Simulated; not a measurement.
Rows from a G0W0 calculation on ZnCdTeSe (zincblende [001] superlattice) (G0W0 on LDA, plane waves, PAW; 4×4×2 mesh, 1289 empty bands, screening to 120 eV), in eV. Spin-orbit coupling is left out.

```csv
row,k,band,start,Σx,Σc at the solution,Vxc
A,Γ,v2,7.675,-19.416,1.549,-17.481
B,Γ,v1,7.785,-19.019,1.469,-17.179
C,Γ,c3,9.775,-10.025,-3.792,-14.242
D,Γ,c1,8.258,-10.509,-3.266,-14.215
E,Γ,c2,9.597,-10.228,-3.640,-14.246
F,Γ,v3,7.532,-19.146,1.146,-17.673
```

Give the quasiparticle energies and the shift of each level.

The quasiparticle equation reads E = start + Σx + Σc(E) − Vxc.

```csv
row,E (eV),shift (eV)
A,7.289,−0.386
B,7.414,−0.371
C,10.200,+0.425
D,8.698,+0.440
E,9.976,+0.379
F,7.206,−0.326
```

The gap over the computed points goes from 0.47 eV to 1.28 eV.

Limits: not at the basis limit; no spin-orbit coupling; coarse k mesh.

Run time: 7.5 min on 1 × NVIDIA H100 80GB HBM3 (shared by up to 6 runs) with 3 threads of AMD EPYC 7R13 (Zen 3), shared host (G0W0, LDA, ZnCdTeSe, 16 atoms, k-mesh 4×4×2, cutoff 420 eV, 1289 empty bands, screening cutoff 120 eV, contour deformation).

[Paths, hosts, dates, memory and timing lines, banners, echoed tables and standing remarks are left out of the program output.]

[Logs are printed without paths, hosts, clocks, repeated set-up lines and the standing remarks that a program may print on its own settings, such as how far it seeks lower states.]

[Runs of the session that timed out or met a known fault of the program may be left out.]

[Cells called generated may have been cut or substituted from an entry of the Crystallography Open Database or the Materials Project.]

[Hosts, paths, dates, database ids (printed as entryN), source tags and the programs' standing remarks are cut or masked in the printed files.]
